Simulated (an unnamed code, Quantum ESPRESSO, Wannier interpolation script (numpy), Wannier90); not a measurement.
# 1T MoClI monolayer: Hall conductivities by two programs, part 2 of 2

Aim: run one cell of 1T MoClI monolayer through two programs and see how far the Hall conductivities agree.

unnamed code, and Quantum ESPRESSO with Wannier90; PBE with U = 1 eV on Mo, plane waves, spinors with spin–orbit coupling; Wannier interpolation.

So far. Step 7 (Berry-phase sums): On the meshes from coarse to fine the spin Hall component z:xy at 300 K reads -0.176, -0.177 and -0.178 (hbar/e) e²/h. The last step changes it by under 1 %, so at the Fermi energy the sum has settled for this model. Step 8 (SCF on spinors, Quantum ESPRESSO): The run ends ferromagnetic, in the typed pattern.

**11. Wannier90**

Wannier90 first disentangles the subspace, then fixes the gauge.

The input, w.win:

```
num_wann = 28
num_bands = 94
exclude_bands = 1-8
dis_win_max = 18.09
dis_froz_max = 3.42
dis_num_iter = 200
dis_conv_tol = 1e-7
dis_mix_ratio = 0.8
num_iter = 200
conv_tol = 1e-6
conv_window = 4
num_print_cycles = 50
guiding_centres = true
spinors = true
spn_formatted = true
write_u_matrices = true
begin projections
f=-0.000000,-0.000000,0.506902:s;d
f=0.333333,0.666667,0.590646:s;p
f=0.666667,0.333333,0.402452:s;p
end projections
begin unit_cell_cart
ang
 3.81672410 0.00000000 0.00000000
 -1.90836205 3.30538003 -0.00000000
 0.00000000 -0.00000000 16.13000000
end unit_cell_cart
begin atoms_frac
Mo -0.00000000 -0.00000000 0.50690202
Cl 0.33333333 0.66666667 0.59064569
I 0.66666667 0.33333333 0.40245229
end atoms_frac
mp_grid = 4 4 1
begin kpoints
 0.0000000000 0.0000000000 0.0000000000
 0.0000000000 0.2500000000 0.0000000000
 0.0000000000 0.5000000000 0.0000000000
 ... (the rest of the uniform mesh)
end kpoints
```

The run is started by

```
$ OMP_NUM_THREADS=1 mpirun -n 4 wannier90.x w > wannier90.out
```

Wannier90's subspace iteration was stopped at its cap, which is common practice; the check of the interpolation is the first test of the model.

Numbers from this step:

```
gauge-invariant spread : 33.80 Å²
diagonal spread        : 0.07978 Å²
off-diagonal spread    : 5.307 Å²
total spread           : 39.19 Å²
```

Interpolated by postw90 (geninterp) along a path through the zone, the model misses the run's bands near the Fermi energy by 20 meV r.m.s. (91 meV at most).

**12. Sums over the zone**

The same sums are made on Wannier90's model.

A script takes Wannier90's subspace and gauge as they are, with no iterations of its own, and reads the exact spin matrices. Pairs of states closer than 0.02 eV are damped in the spin and orbital sums (the key broadening serves the optics alone). Meshes are rounded to multiples of the Wannier mesh, and the results are averaged over the point group, which imposes its zeros and equalities. The cell holds 16.1 Å along the normal, vacuum included. Logs give S/cm of that cell; tables and results give the sheet's conductance, and components with a current or field along the normal have no meaning. The axis is that of the majority spin, which the programs print as a positive magnetization.

The input, berry.in:

```
seed = w
model = wannier90
reduce_mesh = true
fermi_energy = 1.23927
temperature = 300
threads = 4
electrons = 20
moments = -0.000 0.000 1.514  0.000 -0.000 0.023  0.000 -0.000 -0.001
meshes = 48 48 1  104 104 1  160 160 1
outer_window = -16.23 18.09
frozen_window = -16.23 3.42
broadening = 0.2
plane = -0.5 -0.5 -0.0  1 0 0  0 1 0
plane_points = 61
node_window = 0.2
node_mesh = 14
```

The run is started by

```
$ python berry.py berry.in
```

Run time: 6.4 s. Hardware: 4 threads; peak memory 0.14 GiB.

The model follows the run's bands within 1.5 eV of the Fermi energy to 20 meV r.m.s. and 91 meV at worst, inside the 50 and 400 meV that were set as limits.

On the meshes from coarse to fine the Hall conductance at 300 K reads -0.338, -0.321 and -0.322 e²/h. The last step changes it by under 1 %, so at the Fermi energy the sum has settled for this model.

On the meshes from coarse to fine the spin Hall component z:xy at 300 K reads -0.170, -0.166 and -0.166 (hbar/e) e²/h. The last step changes it by under 1 %, so at the Fermi energy the sum has settled for this model.

**13. The two chains compared**

Potentials: norm-conserving in the unnamed code, norm-conserving in Quantum ESPRESSO (PseudoDojo in both, but not the same files for I). Cutoffs 870 and 925.2 eV, self-consistent meshes 6×6×1 and 6×6×1, smearing 0.05 and 0.05 eV. U acts on each program's own orbitals.

```csv
quantity,unnamed code,Quantum ESPRESSO
"Hall conductivity, xy (e²/h)",-0.373,-0.322
"Nernst conductivity, xy (nA/K)",-0.346,-0.339
spin Hall conductivity ((hbar/e) e²/h),-0.178,-0.166
"miss along the path near the Fermi energy, r.m.s. (eV)",0.01953,0.0195
```

The runs together. Table of anomalous Hall conductivity by shift of the Fermi energy, zero at the neutral filling:

```csv
shift of the Fermi energy (eV),unnamed code (e²/h),Quantum ESPRESSO (e²/h)
-1.50,0.183,0.246
-1.40,0.423,0.467
-1.30,0.525,0.405
-1.20,0.115,0.149
-1.10,0.36,0.423
-1.00,0.042,0.038
-0.90,0,0.004
-0.80,-0.003,0
-0.65,-0.009,-0.005
-0.55,-0.012,-0.008
-0.45,-0.062,-0.063
-0.35,-0.278,-0.264
-0.25,-0.155,-0.17
-0.15,-0.249,-0.32
-0.05,-0.441,-0.395
0.00,-0.373,-0.322
0.05,-0.319,-0.275
0.15,-0.313,-0.292
0.25,-0.39,-0.4
0.35,-0.508,-0.545
0.45,-0.534,-0.681
0.55,-0.579,-0.984
0.65,-1.09,-0.967
0.80,-0.06,-0.147
0.90,0.916,-0.856
1.00,-0.655,-1.53
1.10,-0.865,-1.68
1.20,-0.177,-0.403
1.30,-0.334,-0.156
1.40,0.177,0.377
1.50,0.416,0.514
```

**14. A check by hand**

The log gives -77.3 S/cm for a cell 16.13 Å high. A sheet's conductance is that value times the height: -77.3 S/cm × 16.13×10⁻⁸ cm = -1.246×10⁻⁵ S. One quantum is e²/h = 3.874×10⁻⁵ S, so the sheet carries -0.322 e²/h, whatever the vacuum.

**15. Summary of results**

- Hall conductivity, xy, the unnamed code: -0.373 e²/h
- Hall conductivity, xy, Quantum ESPRESSO: -0.322 e²/h
- spin Hall conductivity, the unnamed code: -0.178 (hbar/e) e²/h
- spin Hall conductivity, Quantum ESPRESSO: -0.166 (hbar/e) e²/h
- direct gap above the lowest 28 bands: open
- Chern numbers of the planes: 1

The Hall conductivities, -0.373 and -0.322, differ by 14 % of the larger. A finite Chern number means a quantised Hall conductance where the Fermi energy lies in the gap. But these bands overlap the next ones in energy by 0.87 eV, so the system conducts: the index belongs to the lowest 28 bands, and no quantised response follows. A mesh can miss a narrow touching and give a false number, so a finite value wants a check on a finer mesh. Semilocal functionals can invert narrow gaps falsely. The spin Hall conductivities, -0.178 and -0.166, differ by 6.7 % of the larger. A shift of the Fermi energy by ±0.1 eV moves the largest component of the unnamed-code model between -0.441 and -0.303 e²/h. Over the scan the two curves (xy) lie furthest apart at a shift of 0.90 eV (0.916 against -0.856), which is 95 % of the larger curve's peak. Both models are summed by one script on like meshes, so this tests the states and the Wannier functions, not the sum. The spin operators differ too: projected for the unnamed code, exact for Quantum ESPRESSO. The self-consistent runs give net moments of 2.00 and 2.00 μB a cell. In the results only the spin Hall component with the spin along the moments is given; where spin–orbit splittings are small, it also hangs on the damping of close pairs (0.02 eV here). Only the intrinsic part is computed; wherever there are carriers, scattering adds side-jump and skew parts of either sign. The typed magnetic state was kept; it was not shown to be the lowest, and a real sample may order otherwise.

[Logs and program files are shortened in this print: banners, set-up blocks, solver, clock and traceback lines can be left out without a mark of their own.]

[Logs are printed without paths, hosts, clocks, repeated set-up lines and the standing remarks that a program may print on its own settings, such as how far it seeks lower states.]

[Hosts, paths, dates, database ids (printed as entryN), source tags and the programs' standing remarks are cut or masked in the printed files.]

[Where a cell is said to come from a database of computed structures, the database is the Materials Project.]

[Lattice constants of own cells that a recipe calls measured were typed without a cited source.]

[This study's Quantum ESPRESSO runs used version 7.5.]
